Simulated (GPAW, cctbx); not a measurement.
## Bonding in RbMnF3 as X-rays see it

Question: by how much does bonding change the X-ray structure factors of RbMnF3, how firmly does DFT give the change, and what does a routine refinement make of it?

The structure was built from the perovskite structure type, with a starting volume within about 10 % of a database entry's, and then relaxed; it need not be the stable form. All numbers below are calculated.

### 1. Relax the structure

The density hangs on the geometry, so cell and atoms are relaxed first, with the symmetry held. The cutoff is set higher than for the density because stress converges slowly with plane waves.

Settings: GPAW 26.7.0, PBE, 900 eV, 3×3×3 k-points, Fermi–Dirac width 0.05 eV, spin-polarised, BFGS to 0.03 eV/Å.

```text
cell
1.0
     4.344059974    0.000000000    0.000000000
     0.000000000    4.344059974    0.000000000
     0.000000000    0.000000000    4.344059974
Rb Mn F
1 1 3
Direct
0.000000000 0.000000000 0.000000000
0.500000000 0.500000000 0.500000000
0.000000000 0.500000000 0.500000000
0.500000000 0.000000000 0.500000000
0.500000000 0.500000000 0.000000000
```

```console
$ OMP_NUM_THREADS=1 mpirun -n 4 gpaw python run.py > gpaw.log
```

```text
BFGS:    0      -28.697919        0.232709
BFGS:    1      -28.699387        0.221088
BFGS:    2      -28.698726        0.014635
cell  4.2866 4.2866 4.2866  90.00 90.00 90.00
volume 78.766 A^3, largest force 0.000 eV/A, largest stress 0.15 GPa
```

After 2 steps the volume has changed by -3.9 % and the energy by -0.001 eV; the largest stress left is 0.15 GPa. It took 25 s on 4 cores of Intel(R) Xeon(R) CPU @ 2.60GHz (Ice Lake) (shared host), peak memory 1.2 GiB.

Relaxed structure: Pm-3m (no. 221), a = 4.2866 Å, b = 4.2866 Å, c = 4.2866 Å, α = 90.00°, β = 90.00°, γ = 90.00°.

```
atom  mult.    x    y    z
 Rb1      1    0    0    0
 Mn1      1  1/2  1/2  1/2
  F1      3    0  1/2  1/2
```

### 2. The all-electron density

X-rays see the whole electron density, so the PAW density is rebuilt with its core regions. Subtracting spherical free atoms from the same code cancels the cores and leaves the deformation density Δρ, the part due to bonding.

Settings: PBE, 550 eV, 5×5×5 k-points, Fermi–Dirac width 0.05 eV, spin-polarised; primitive cell of 5 atoms.

```console
$ OMP_NUM_THREADS=1 mpirun -n 4 gpaw python run.py > gpaw.log
```

```text
|iter:   1|       0s |  -29.367340 | -0.27 |       |  +4.0103|
|iter:   2|       1s |  -29.065372 | -1.96 | -1.04 |  +4.0598|
|iter:   3|       2s |  -28.346673 | -0.88 | -1.08 |  +4.6213|
...
|iter:   7|       4s |  -28.416339c| -5.46 | -3.38 |  +4.9999|
|iter:   8|       5s |  -28.416339c| -6.46 | -3.76 |  +5.0004|
|iter:   9|       6s |  -28.416340c| -7.59c| -4.37c|  +5.0001|
```

```text
grid (48, 48, 48)  electrons 89.000  moved by bonding 1.085 e
deformation density beyond 0.5 A of the nuclei: max 0.192, min -0.072 e/A^3
atom        x       y       z   Voronoi charge  moment
Rb1    0.0000  0.0000  0.0000      0.204       0.00
Mn2    0.5000  0.5000  0.5000      0.249       4.48
F 3    0.0000  0.5000  0.5000     -0.151       0.06
F 4    0.5000  0.0000  0.5000     -0.151       0.06
F 5    0.5000  0.5000  0.0000     -0.151       0.06
mean inner potential of superposed free atoms 14.598 V
total magnetic moment 5.000 muB
```

Deformation density in a plane through the shortest contact of the Mn atom at the origin, in 0.01 e/Å³ (clipped at ±99); x from -1.6 to 3.7 Å, y from 2.4 down to -2.4 Å:

```text
 -2  -1   4  13   .   .  13   3  -1  -2  -2  -2  -2  -1   3  13
 -1   0   4  13   .   .  14   4   0  -1  -2  -2  -1   0   4  14
 -2  -1   2   7  12  12   7   1  -1  -2  -2  -2  -2  -1   1   6
 -1  -2  -3  -1   3   3  -1  -3  -2  -1   0   0  -1  -2  -3  -1
  3  -2  -5  -6  -2  -2  -6  -5  -2   3   4   4   3  -2  -5  -6
 11   2  -5   2   .   .   2  -5   2  11   .   .  11   2  -5   2
 10   4  -3  20   .   .  19  -3   4   9   .   .   9   4  -3  18
 11   2  -5   2   .   .   2  -5   2  11   .   .  11   2  -5   2
  3  -2  -5  -6  -2  -2  -6  -5  -2   3   4   4   3  -2  -5  -6
 -1  -2  -3  -1   3   3  -1  -3  -2  -1   0   0  -1  -2  -3  -1
 -2  -1   2   7  12  12   7   1  -1  -2  -2  -2  -2  -1   1   6
 -1   0   4  13   .   .  14   4   0  -1  -2  -2  -1   0   4  14
 -2  -1   4  13   .   .  13   3  -1  -2  -2  -2  -2  -1   3  13
```

Atoms in or within 0.15 Å of the plane: Mn (0.0, 0.0), F (2.1, 0.0), F (0.0, 2.1), F (0.0, -2.1) Å. Dots mark points within about 0.45 Å of a nucleus; large values next to them are atomic features.

F gains most (-0.15 e) and Mn loses most (+0.25 e); F is the most electronegative element, but the order of the others doesn't follow electronegativity. Such charges fall far short of formal ones, since overlapping free atoms already put density on their neighbours. Along the shortest contact from the Mn atom at the map's origin, Mn–F at 2.14 Å, Δρ is 0.00 e/Å³ at the midpoint; the highest value on the line, +0.23, lies at the edge of the range, 0.5 Å from Mn, and is an atomic rather than a bond feature: little piles up between the atoms. At the midpoints of other shortest contacts it is -0.01 (Rb–F, 3.03 Å) and -0.03 (F–F, 3.03 Å) e/Å³. Point values carry grid noise of about 0.01 e/Å³. The cell's moment is 5.00 μB; the largest inside an atomic sphere is 4.48 μB. The run needed 9 iterations, 13 s.

### 3. From the density to structure factors

The Fourier components of Δρ, added to those of the free atoms, give the static X-ray structure factors; the Mott–Bethe relation turns them into the Fourier components V of the potential that fast electrons feel.

```text
static structure factors of the conventional cell: F in electrons, V (Mott-Bethe) in volts
   h  k  l      d  |F| table  |F| free   |F| DFT   change   |V| free  |V| DFT  change %
   0  1  0  4.2866     3.117     3.151     2.949   -0.202     0.162    0.054    -66.3
   0  1  1  3.0311    43.907    43.913    43.719   -0.194     4.858    4.962      2.1
   1  1  1  2.4749    30.345    30.298    30.859    0.561     3.102    2.902     -6.5
   0  2  0  2.1433    64.177    63.965    64.643    0.678     6.692    6.511     -2.7
   0  2  1  1.9170     4.003     4.137     3.860   -0.277     0.243    0.184    -24.4
   1  2  1  1.7500    36.666    36.624    36.697    0.072     2.918    2.905     -0.4
   0  2  2  1.5155    52.880    52.782    52.958    0.177     4.841    4.817     -0.5
   1  2  2  1.4289     4.731     4.774     4.675   -0.099     0.211    0.199     -5.6
   0  3  0  1.4289     4.731     4.774     4.620   -0.154     0.211    0.193     -8.7
   0  3  1  1.3555    32.563    32.537    32.629    0.092     2.188    2.178     -0.4
   1  3  1  1.2925    20.660    20.658    20.566   -0.092     1.783    1.792      0.5
   2  2  2  1.2374    45.898    45.878    45.892    0.014     3.842    3.841     -0.0
   0  3  2  1.1889     5.291     5.273     5.230   -0.043     0.187    0.183     -1.9
   1  3  2  1.1456    29.723    29.698    29.734    0.037     1.780    1.777     -0.2
```

The largest X-ray change is +0.68 e on 020, 1.1 % of |F|. For electrons V goes as (Z − F)/g², so a change of F counts against Z − F, which is small at low angle and wherever the atoms' terms cancel: |V| of 010 moves by -66.3 % (0.16 to 0.05 V) against -6.4 % in |F|. These compare absolute values; so weak a component may also change sign. The tabulated Hartree–Fock atoms differ from the free DFT atoms by up to 0.21 e, so the choice of reference atom matters too.

### 4. How cheap can the run be?

Cutoff and k-mesh: one is changed at a time, to find what the result needs.

```
         run  ΔF 020 (e)  ΔF 111 (e)  ΔF 021 (e)  q(F) (e)  moved (e)   time
550 eV 5×5×5      +0.678      +0.561      -0.277    -0.151      1.085   13 s
250 eV 5×5×5      +0.279      +0.225      -0.128    -0.134      2.136  7.6 s
350 eV 5×5×5      +0.626      +0.520      -0.255    -0.149      1.208  9.7 s
750 eV 5×5×5      +0.680      +0.563      -0.278    -0.151      1.080   16 s
550 eV 2×2×2      +0.680      +0.567      -0.276    -0.153      1.088   11 s
550 eV 3×3×3      +0.678      +0.562      -0.277    -0.151      1.085   10 s
```

Within 0.01 e of the base on all three: 550 eV 3×3×3, 550 eV 2×2×2 and 750 eV 5×5×5. The largest error, 0.399 e, comes with 250 eV 5×5×5. The moved charge is off by up to 97 % among these runs. Times are from shared hosts.

### 5. What a spherical-atom refinement makes of it

Routine crystallography fits spherical atoms. To see the bias, intensities are simulated from tabulated atoms plus the DFT change ΔF, so that bonding alone can misfit (5136 reflections of the full sphere, merged to the counts below, to 0.4 Å, 1.5 % proportional noise plus counting noise, assumed isotropic U as listed, Δρ smeared by the mean U) and refined with cctbx over different ranges.

| range | data | R1 | GooF | U Rb1 (true 0.0032) | U Mn1 (true 0.0037) | U F1 (true 0.005) | largest shift (Å) | Δρ max, min (e/Å³) |
| --- | --- | --- | --- | --- | --- | --- | --- | --- |
| all data | 169 | 0.0033 | 1.33 | 0.0032 | 0.0037 | 0.0050 | 0.0000 | 0.27, -0.12 |
| low resolution, d > 0.84 | 28 | 0.0048 | 2.65 | 0.0032 | 0.0036 | 0.0050 | 0.0000 | 0.15, -0.07 |
| high order, d < 0.75 | 135 | 0.0025 | 0.90 | 0.0032 | 0.0037 | 0.0050 | 0.0000 | 0.18, -0.15 |
| occupancies free, d > 0.7 | 42 | 0.0028 | 1.44 | 0.0032 | 0.0040 | 0.0057 | 0.0000 | 0.07, -0.06 |

With all data GooF is 1.33, so the misfit of spherical atoms stands above the noise; the top residual peak lies 0.00 Å from Mn and 2.14 Å from F, on the atom. No U is off by more than 3 s.u. at low resolution. Symmetry fixes every coordinate, so the shifts are zero by construction. With Rb1 held at 1 and the scale free, the other occupancies refine to Mn1 1.009(0.002) and F1 1.017(0.004), on sites that are all full: they absorb part of the misfit, and only ratios to the fixed site mean anything.

### 6. Answer

Bonding moves 1.08 e in the primitive cell of RbMnF3 and changes the structure factors of the conventional cell in the table above by at most 0.68 e (020, 1.1 %), and among reflections above 2 % of the strongest by up to 6.7 % (021). The shortest bond, Mn–F, has Δρ = 0.00 e/Å³ at its midpoint. Within 0.01 e of the base on all three: 550 eV 3×3×3, 550 eV 2×2×2 and 750 eV 5×5×5. The largest error, 0.399 e, comes with 250 eV 5×5×5. The moved charge is off by up to 97 % among these runs. With all data GooF is 1.33, so the misfit of spherical atoms stands above the noise. Limits: static density, frozen cores, no spin–orbit coupling; a ferromagnetic start is the only order tried, and the real ground state may be antiferromagnetic or insulating; no Hubbard U on Mn.

[Outputs are excerpts: Python notices, other lines and further rows are left out; steps that failed or that the build refused (PBEsol, TPSS) are not shown.]

[Logs are printed without paths, hosts, clocks, repeated set-up lines and the standing remarks that a program may print on its own settings, such as how far it seeks lower states.]
